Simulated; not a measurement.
# 1T-IrO2 monolayer in a perpendicular field, part 2 of 3

Wanted: the out-of-plane response of the 1T-IrO2 monolayer. A positive field points along +c.

Plane-wave DFT, PBE-D3(BJ), built-in PAW (the session's first sound run).

So far. Step 2 (Relaxing the slab): The lattice constant a goes from 2.810 to 3.136 Å.

## (3) Single point, field 0, start network

A sawtooth potential applies the field, turning back in the middle of the vacuum. With the dipole correction the typed value is the field outside the slab. The induced dipole is small, so the SCF threshold is tight.

The cell differs from the one that the last finished run ended in (c 35.361 → 19.798 Å).

File input.yaml:

```yaml
crystal:
  lattice:
    - [3.1356875529, 0.0, 0.0]
    - [-1.5678437765, 2.7155850792, 0.0]
    - [0.0, 0.0, 19.7979728534]
  atoms:
    - { symbol: O, position: [0.6666666667, 0.3333333333, 0.4545919962] }
    - { symbol: Ir, position: [0.0, 0.0, 0.5] }
    - { symbol: O, position: [0.3333333333, 0.6666666667, 0.5454080038] }
kpoints:
  mp_grid: { grid: [18, 18, 1] }
  band_path:
    path: [[0, 0, 0], [0.5, 0, 0], [0.33333333, 0.33333333, 0], [0, 0, 0]]
    npoints: 16
hamiltonian:
  xc: pbe
  dispersion: d3bj
scf:
  occupations: { method: fermi_dirac, width: 0.05 }
  convergence: { dr2_threshold: 1.0e-10 }
efield:
  axis: 3
  dipole_correction: true
  ramp_position: 0.97
  ramp_width: 0.06
  amplitude: 0
output:
  dos: { projected: true, e_range: [-6, 5] }
  bader: true
  write_potential: true
  write_density: true
  volumetric_format: npy
  elf: true
```

Started as:

```bash
$ dft run input.yaml --threads 2 --pin off --max-ram 3072MiB --backend cpu --events-out ev --progress --plain --runs-dir out
```

Numbers of over 12 decimals in the logs are rounded to 6 here.

What it wrote:

```text
[...]
Crystal: 3 atoms, lattice volume = 168.584 Å³
Basis set: ecut = 420 eV, 3271 PW (Γ)
Bands: 19, of which v1, the nominal top of the filled ones, is band 15 counted from 1 (14 counted from 0)
Symmetry: 6 space group operations
k-points: 37 of 324 (time reversal used)
[...]
SCF iter   1: F=—  HF=-13067.286442 eV  |F-HF|=—  |Δ(HF+E_count)|=         —  Δρ=2.55e-3  dr2=7.98e-3  ethr=1.77e-3  p=0.000 e·Å  D=1.25e-13 V/Å  ΔV_dip=-0.00 eV  dr2_dipole=2.77e-9  V_vac-E_F(+/−)=6.17/6.17 eV  ⟨swp⟩=7.8  Hψ=3904  notcnv=0
efield: sawtooth ramp at fractional position 0.9700 (set: `efield.ramp_position`, or a place that a band, a saddle search or an elastic batch's reference lends), width 0.0600; the density the first Hamiltonian is built on has a dipole p = 0.000 e·Å; the dipole correction subtracts the counter field D = 1.25e-13 V/Å, which shifts the + side's vacuum level by -0.00 eV against the − side's; the planar-averaged density in the ramp window peaks in size at 1.2e-5 e/Å³
[...]
SCF iter   2: F=—  HF=-13067.289527 eV  |F-HF|=—  |Δ(HF+E_count)|=   3.09e-3  Δρ=7.44e-4  dr2=4.26e-4  ethr=2.75e-5  p=0.000 e·Å  D=5.33e-6 V/Å  ΔV_dip=-0.00 eV  dr2_dipole=7.63e-10  V_vac-E_F(+/−)=6.32/6.32 eV  ⟨swp⟩=3.8  Hψ=2011  notcnv=0
[...]
SCF iter   8: F=-13067.289596 eV  HF=-13067.289596 eV  |F-HF|=1.31e-10  |Δ(HF+E_count)|=   9.48e-9  Δρ=2.29e-7  dr2=5.90e-11  ethr=1.00e-12  p=0.000 e·Å  D=3.34e-8 V/Å  ΔV_dip=-0.00 eV  dr2_dipole=1.10e-14  V_vac-E_F(+/−)=6.31/6.31 eV  ⟨swp⟩=3.5  Hψ=3004  notcnv=0
SCF 1 converged in 8 iterations: F = -13067.289596 eV  dr2 = 5.90e-11
[...]
NSCF: frozen V_eff on 49 k-points
efield: sawtooth ramp at fractional position 0.9700 (kept from the solve that this one continues, or follows in the run), width 0.0600; the density the first Hamiltonian is built on has a dipole p = 0.000 e·Å; the dipole correction subtracts the counter field D = 3.34e-8 V/Å, which shifts the + side's vacuum level by -0.00 eV against the − side's; the planar-averaged density in the ramp window peaks in size at 2.8e-6 e/Å³
[...]
SCF converged after 8 iterations
Free energy (F): -13067.289596 eV
[...]
Internal energy: -13067.266956 eV  (E = F + TS)
E sigma→0 (E₀):  -13067.278276 eV
Entropy (-TS):   -0.022640 eV (-7.547 meV/atom)
Fermi energy:    -2.476100 eV
Dipole field:    D = -0.000000 V/Å  (p = -0.000000 e·Å, saw-weighted, corrected)
Work function:   Φ+ = 6.3141 eV   Φ− = 6.3139 eV
Levels:          The Fermi level and band energies are counted from a zero that moves with the ramp; work functions are not
[...]
--- Band table (eV; the first three rows and the last of 37) ---
  k-point 0: bands = [... 11 lower, -5.4230, -4.4244, -4.4244, -2.0030, 1.9084, 1.9084, 2.1730, 3.3249]
  k-point 1: bands = [... 11 lower, -5.4642, -4.2399, -4.2248, -1.9832, 1.7462, 1.8698, 2.2744, 3.4146]
  k-point 2: bands = [... 11 lower, -5.3896, -3.9126, -3.8885, -1.9574, 1.3570, 1.7650, 2.5744, 3.6367]
  k-point 36: bands = [... 11 lower, -6.0760, -4.2246, -2.5193, -2.5193, 0.4751, 0.4751, 7.9654, 8.0951]
--- Bader charges: 3 sites ---
  site symbol  charge [e]  shift [e]
     0      O     -0.8264     0.0018
     1     Ir      1.6528     0.0036
     2      O     -0.8264     0.0018
  estimated error of the sums over rays = 4.3e-4 e
```

Elapsed: 22 s, on 2 threads of AMD EPYC 7B13 (Zen 3), shared host; peak memory 0.51 GiB.

Reading the cycles: dr2 is the Hartree energy of the density residual (eV), the measure of convergence; HF is the Harris–Foulkes estimate of the energy, which meets the free energy F at convergence.

This step gave:

- energy at zero smearing: -13067.2783 eV
- work function, upper face: 6.314 eV
- dipole along the normal: -1.12e-7 e·Å

Running mean over a fixed 2.8 Å (it still follows the layers) of the planar mean; the ramp of the sawtooth is left out. Electron's electrostatic potential energy less the Fermi level against z:

```tsv
z (Å)	electron's electrostatic potential energy less the Fermi level (eV)
2.93	6.31
3.37	6.31
3.67	6.31
4.11	6.31
4.40	6.31
4.84	6.31
5.13	6.31
5.57	6.31
6.01	6.31
6.31	6.29
6.75	6.21
7.04	5.99
7.48	4.71
7.77	3.13
8.21	-0.213
8.65	-4.06
8.95	-6.52
9.39	-9.47
9.68	-10.6
10.12	-10.6
10.41	-9.47
10.85	-6.52
11.15	-4.06
11.59	-0.213
12.03	3.13
12.32	4.71
12.76	5.99
13.05	6.21
13.49	6.29
13.79	6.31
14.23	6.31
14.67	6.31
14.96	6.31
15.40	6.31
15.69	6.31
16.13	6.31
16.43	6.31
16.86	6.31
```

The density of states has structure finer than the step of the table below, so its rows give means over 0.25 eV, whole bins alone (the curve runs from -6 to 1.99 eV). Peaks (eV: height): -4.840: 5.54, -4.370: 9.32, -2.940: 4.80, -0.980: 6.95, -0.050: 4.61, 0.090: 4.50, 0.510: 8.25.

Density of states against energy, zero at the Fermi level; means over each step:

```tsv
energy (eV)	density of states (states/eV a cell)
-5.75	0.914
-5.50	0.733
-5.25	0.639
-5.00	1.62
-4.75	4.62
-4.50	5.72
-4.25	2.66
-4.00	0.599
-3.75	0.451
-3.50	0.734
-3.25	1.10
-3.00	2.60
-2.75	3.15
-2.50	0.928
-2.25	0
-2.00	0.0229
-1.75	0.674
-1.50	1.55
-1.25	2.57
-1.00	4.23
-0.75	3.73
-0.50	3.31
-0.25	2.16
0.00	3.23
0.25	1.08
0.50	1.46
0.75	0
```

Projected DOS per atom over height of the atomic layer and energy from the Fermi level. Layers: O Ir O from below.

Ten even steps from '_' (0.00 states/eV) to '@' (3.19 states/eV), each cell a mean:
```
______
______
______
______
__::__
..++..
..++..
..%%..
__@@__
__++__
__..__
______
::__::
==__==
..__..
______
______
++--++
++--++
______
______
..__..
```
Columns: height of the atomic layer (Å) from 9 to 10.8; rows upwards: energy from the Fermi level (eV) from -5.96 to 1.96.

The electronic bands at the labelled points (eV, zero at the Fermi level):

```tsv
point	band 11	band 12	band 13	band 14	band 15	band 16	band 17	band 18
Γ	-2.95	-2.95	-1.95	-1.95	0.47	4.38	4.38	4.65
halfway	-4.20	-2.72	-0.87	-0.74	0.22	2.80	3.92	6.43
M	-4.23	-2.93	-1.30	-1.04	-0.58	2.70	3.97	9.28
halfway	-4.38	-3.20	-1.50	-0.65	-0.08	2.74	3.47	9.81
K	-4.34	-3.60	-1.75	-0.04	-0.04	2.95	2.95	10.44
halfway	-4.80	-2.52	-1.07	-0.22	-0.07	2.81	3.49	7.00
Γ	-2.95	-2.95	-1.95	-1.95	0.47	4.38	4.38	4.65
```

Valence density in the ca plane at fractional y = 0.000, with atoms of Ir within 0.2 Å of it. It is the smooth field of the valence electrons, not physical close to the nuclei.

Ten steps, logarithmic in the rise over the least value, from '0' (0.0 e/Å³) to '9' (8.9 e/Å³), each cell a mean:
```
00000000000000000001369997420000000000000000
00000000000000000001246775310000000000000000
00000000000000000001234443321000000000000000
00000000000000000012333333321000000000000000
00000000000000000002333333321000000000000000
00000000000000000001235654310000000000000000
00000000000000000001358986310000000000000000
00000000000000000001379998420000000000000000
```
Columns run along c (16.0 Å, from fractional 0.07 to 0.88 of the cell), rows up along a (3.1 Å). Atoms in or near the plane, at fractional coordinates: Ir at (0.50, 0.00).

ELF in the ca plane at fractional y = 0.000, with atoms of Ir within 0.2 Å of it. It is the smooth field of the valence electrons, not physical close to the nuclei.

Ten even steps from '0' (0.00) to '9' (0.66), each cell a mean:
```
00000000000000000002479898531000000000000000
00000000000000000001236874321000000000000000
00000000000000000013443333432000000000000000
00000000000000000135763125764100000000000000
00000000000000000124653124653100000000000000
00000000000000000012334543321000000000000000
00000000000000000001359996321000000000000000
00000000000000000012589689631000000000000000
```
Columns run along c (16.0 Å, from fractional 0.07 to 0.88 of the cell), rows up along a (3.1 Å). Atoms in or near the plane, at fractional coordinates: Ir at (0.50, 0.00).

Electrostatic potential energy in the ca plane at fractional y = 0.000, with atoms of Ir within 0.2 Å of it. With pseudopotentials it is smooth inside the atoms' cores, unlike the true potential.

Ten even steps from '0' (-47 eV) to '9' (4 eV), each cell a mean:
```
99999999999999999999730001699999999999999999
99999999999999999999862015899999999999999999
99999999999999999999987678999999999999999999
99999999999999999999988888999999999999999999
99999999999999999999988888999999999999999999
99999999999999999999975347899999999999999999
99999999999999999999840003799999999999999999
99999999999999999999720000699999999999999999
```
Columns run along c (16.0 Å, from fractional 0.07 to 0.88 of the cell; values clipped at the 3rd and 97th percentile), rows up along a (3.1 Å). Atoms in or near the plane, at fractional coordinates: Ir at (0.50, 0.00).

The work function of the upper face is 6.31 eV.

## (4) Single point, field 0.1 V/Å

Changes to input.yaml since step 3:

```diff
@@ -23,8 +23,6 @@
   dipole_correction: true
-  ramp_position: 0.97
-  ramp_width: 0.06
-  amplitude: 0
+  ramp_position: 0.9172
+  ramp_width: 0.1657
+  amplitude: 0.1
 output:
-  dos: { projected: true, e_range: [-6, 5] }
-  bader: true
   write_potential: true
@@ -32,2 +30 @@
   volumetric_format: npy
-  elf: true
```

What it wrote:

```text
[...]
Crystal: 3 atoms, lattice volume = 168.584 Å³
Basis set: ecut = 420 eV, 3271 PW (Γ)
Bands: 19, of which v1, the nominal top of the filled ones, is band 15 counted from 1 (14 counted from 0)
Symmetry: 6 space group operations
k-points: 37 of 324 (time reversal used)
[...]
--- Band table (eV; the first three rows and the last of 37) ---
  k-point 0: bands = [... 11 lower, -5.4233, -4.4247, -4.4247, -2.0034, 1.9081, 1.9081, 2.1614, 3.2477]
  k-point 1: bands = [... 11 lower, -5.4646, -4.2402, -4.2252, -1.9835, 1.7455, 1.8695, 2.2628, 3.3318]
  k-point 2: bands = [... 11 lower, -5.3899, -3.9130, -3.8888, -1.9577, 1.3563, 1.7647, 2.5606, 3.5491]
  k-point 36: bands = [... 11 lower, -6.0764, -4.2249, -2.5226, -2.5167, 0.4737, 0.4758, 7.9495, 8.1060]
[key lines of the parts left out:]
SCF converged after 11 iterations
Free energy (F): -13067.290286 eV
Fermi energy:    -2.476414 eV
Dipole field:    D = 0.014808 V/Å  (p = 0.013796 e·Å, saw-weighted, corrected)
```

It took 10 s on 2 threads; peak memory 0.48 GiB; 20 s of CPU time.

The dipole is 0.0138 e·Å.

## (5) Single point, field -0.1 V/Å

Changes to input.yaml since step 4:

```diff
@@ -25,3 +25,3 @@
   ramp_width: 0.1657
-  amplitude: 0.1
+  amplitude: -0.1
 output:
```

What it wrote:

```text
[...]
Crystal: 3 atoms, lattice volume = 168.584 Å³
Basis set: ecut = 420 eV, 3271 PW (Γ)
Bands: 19, of which v1, the nominal top of the filled ones, is band 15 counted from 1 (14 counted from 0)
Symmetry: 6 space group operations
k-points: 37 of 324 (time reversal used)
[...]
--- Band table (eV; the first three rows and the last of 37) ---
  k-point 0: bands = [... 11 lower, -5.4231, -4.4246, -4.4246, -2.0032, 1.9083, 1.9083, 2.1616, 3.2479]
  k-point 1: bands = [... 11 lower, -5.4644, -4.2400, -4.2250, -1.9833, 1.7457, 1.8696, 2.2629, 3.3319]
  k-point 2: bands = [... 11 lower, -5.3897, -3.9128, -3.8887, -1.9575, 1.3564, 1.7648, 2.5608, 3.5492]
  k-point 36: bands = [... 11 lower, -6.0762, -4.2247, -2.5224, -2.5165, 0.4739, 0.4759, 7.9497, 8.1062]
[key lines of the parts left out:]
SCF converged after 11 iterations
Free energy (F): -13067.290286 eV
Fermi energy:    -2.476246 eV
Dipole field:    D = -0.014808 V/Å  (p = -0.013796 e·Å, saw-weighted, corrected)
```

It took 10 s on 2 threads; peak memory 0.48 GiB.

The dipole is -0.0138 e·Å.

## (6) Single point, field 0.5 V/Å

Changes to input.yaml since step 5:

```diff
@@ -23,5 +23,5 @@
   dipole_correction: true
-  ramp_position: 0.9172
-  ramp_width: 0.1657
-  amplitude: -0.1
+  ramp_position: 0.8347
+  ramp_width: 0.3307
+  amplitude: 0.5
 output:
```

What it wrote:

```text
[...]
Crystal: 3 atoms, lattice volume = 168.584 Å³
Basis set: ecut = 420 eV, 3271 PW (Γ)
Bands: 19, of which v1, the nominal top of the filled ones, is band 15 counted from 1 (14 counted from 0)
Symmetry: 6 space group operations
k-points: 37 of 324 (time reversal used)
[...]
--- Band table (eV; the first three rows and the last of 37) ---
  k-point 0: bands = [... 11 lower, -5.4297, -4.4307, -4.4307, -2.0096, 1.7736, 1.9019, 1.9019, 2.4653]
  k-point 1: bands = [... 11 lower, -5.4710, -4.2462, -4.2312, -1.9897, 1.7081, 1.8633, 1.8890, 2.5499]
  k-point 2: bands = [... 11 lower, -5.3963, -3.9192, -3.8949, -1.9638, 1.3379, 1.7585, 2.1034, 2.8064]
  k-point 36: bands = [... 11 lower, -6.0823, -4.2308, -2.5404, -2.5110, 0.4633, 0.4736, 7.7233, 8.2060]
[key lines of the parts left out:]
SCF converged after 12 iterations
Free energy (F): -13067.306849 eV
Fermi energy:    -2.482194 eV
Dipole field:    D = 0.074099 V/Å  (p = 0.069034 e·Å, saw-weighted, corrected)
```

Elapsed: 9.9 s, on 2 threads; peak memory 0.47 GiB; 19 s of CPU time.

The dipole is 0.0690 e·Å.

## (7) Atoms held, field -0.3 V/Å

Changes to input.yaml since step 6:

```diff
@@ -23,6 +23,8 @@
   dipole_correction: true
-  ramp_position: 0.8347
-  ramp_width: 0.3307
-  amplitude: 0.5
+  ramp_position: 0.9135
+  ramp_width: 0.1729
+  amplitude: -0.3
 output:
+  dos: { projected: true, e_range: [-6, 5] }
+  bader: true
   write_potential: true
@@ -30 +32,2 @@
   volumetric_format: npy
+  elf: true
```

What it wrote:

```text
[...]
Crystal: 3 atoms, lattice volume = 168.584 Å³
Basis set: ecut = 420 eV, 3271 PW (Γ)
Bands: 19, of which v1, the nominal top of the filled ones, is band 15 counted from 1 (14 counted from 0)
Symmetry: 6 space group operations
k-points: 37 of 324 (time reversal used)
[...]
k-point 2: bands = [... 11 lower, -5.3921, -3.9151, -3.8909, -1.9598, 1.3509, 1.7625, 2.4162, 2.9883]
  k-point 36: bands = [... 11 lower, -6.0784, -4.2269, -2.5305, -2.5129, 0.4695, 0.4757, 7.8588, 8.1569]
--- Bader charges: 3 sites ---
  site symbol  charge [e]  shift [e]
     0      O     -0.8171     0.0018
     1     Ir      1.6528     0.0036
     2      O     -0.8357     0.0018
  estimated error of the sums over rays = 4.3e-4 e
[key lines of the parts left out:]
SCF converged after 11 iterations
Free energy (F): -13067.295806 eV
Fermi energy:    -2.478388 eV
Dipole field:    D = -0.044434 V/Å  (p = -0.041397 e·Å, saw-weighted, corrected)
```

Run time: 22 s. Hardware: 2 threads; peak memory 0.49 GiB.

The dipole is -0.0414 e·Å.

## (8) Response, atoms held

This step: plane-wave DFT, PBE-D3(BJ), built-in PAW; response to a field along the normal, atoms held.

The dipoles give the slope, and the difference of two potentials shows where the field is screened.

This step gave:

```
equivalent conductor thickness p/(ε₀AE) : 2.932 Å
distance between the outer atoms        : 1.798 Å
```

Dipole of the cell against applied field:

```tsv
applied field (V/Å)	dipole of the cell (e·Å)
-0.300	-0.0414
-0.100	-0.0138
0.000	-1.1e-7
0.100	0.0138
0.500	0.0690
```

Local field over the applied field, running mean. From the potentials at -0.1 and 0.1 V/Å; running mean over 2.5 Å. Local field over applied field against z:

z (Å), local field over applied field and a bar from the least value:
```
     4.11      1.000 ##############################
     4.55      1.000 ##############################
     4.84      1.000 ##############################
     5.28      0.999 ##############################
     5.72      0.997 ##############################
     6.16      0.990 ##############################
     6.45      0.979 #############################
     6.89      0.943 ############################
     7.33      0.862 #########################
     7.77      0.736 #####################
     8.07      0.637 #################
     8.51      0.476 ############
     8.95      0.320 ######
     9.24      0.230 ###
     9.68      0.148 
    10.12      0.148 
    10.56      0.230 ###
    10.85      0.320 ######
    11.29      0.476 ############
    11.73      0.637 #################
    12.03      0.736 #####################
    12.47      0.862 #########################
    12.91      0.943 ############################
    13.35      0.979 #############################
    13.64      0.990 ##############################
    14.08      0.997 ##############################
    14.52      0.999 ##############################
    14.96      1.000 ##############################
    15.25      1.000 ##############################
    15.69      1.000 ##############################
```

Electrons, planar mean, per unit field. The induced electron density by z:

z (Å), induced electron density (e/Å³ per V/Å) and a bar from the least value:
```
      4.5    0.00000 ###############
      5.0    0.00000 ###############
      5.5    0.00001 ###############
      6.0    0.00002 ###############
      6.5    0.00009 ###############
      7.0    0.00032 ################
      7.5    0.00101 ###################
      8.0    0.00267 #########################
      8.5    0.00387 ##############################
      9.0    0.00178 ######################
      9.5    0.00072 ##################
     10.0   -0.00010 ##############
     10.5   -0.00177 ########
     11.0   -0.00231 ######
     11.5   -0.00376 
     12.0   -0.00187 #######
     12.5   -0.00064 ############
     13.0   -0.00020 ##############
     13.5   -0.00005 ###############
     14.0   -0.00001 ###############
     14.5    0.00000 ###############
     15.0    0.00000 ###############
     15.5    0.00000 ###############
```

By hand: between -0.1 and 0.1 V/Å the dipole changes by 0.02759 e·Å, a slope of 0.1380 e·Å²/V. A perfect conductor of thickness t has p = ε₀AEt, so t = 180.95 × 0.1380 / 8.515 = 2.93 Å (e/ε₀ = 180.95 V·Å, A in Å²).

The induced dipole is that of a conductor 2.93 Å thick.

[end of part 2 of 3]

[Logs are printed without paths, hosts, clocks, repeated set-up lines and the standing remarks that a program may print on its own settings, such as how far it seeks lower states.]

[Hosts, paths, dates, database ids (printed as entryN), source tags and the programs' standing remarks are cut or masked in the printed files.]

[Maps of the electrostatic potential energy from the program leave out the sawtooth potential of an applied field or a dipole correction, so their vacuum need not be flat; planar profiles and work functions include it.]

[The density of states shown here was stored with 400 of the rows of the run's finer table, so its peaks can read low, often by over a quarter, or be missed, and its means over a window can be off by a tenth or more.]
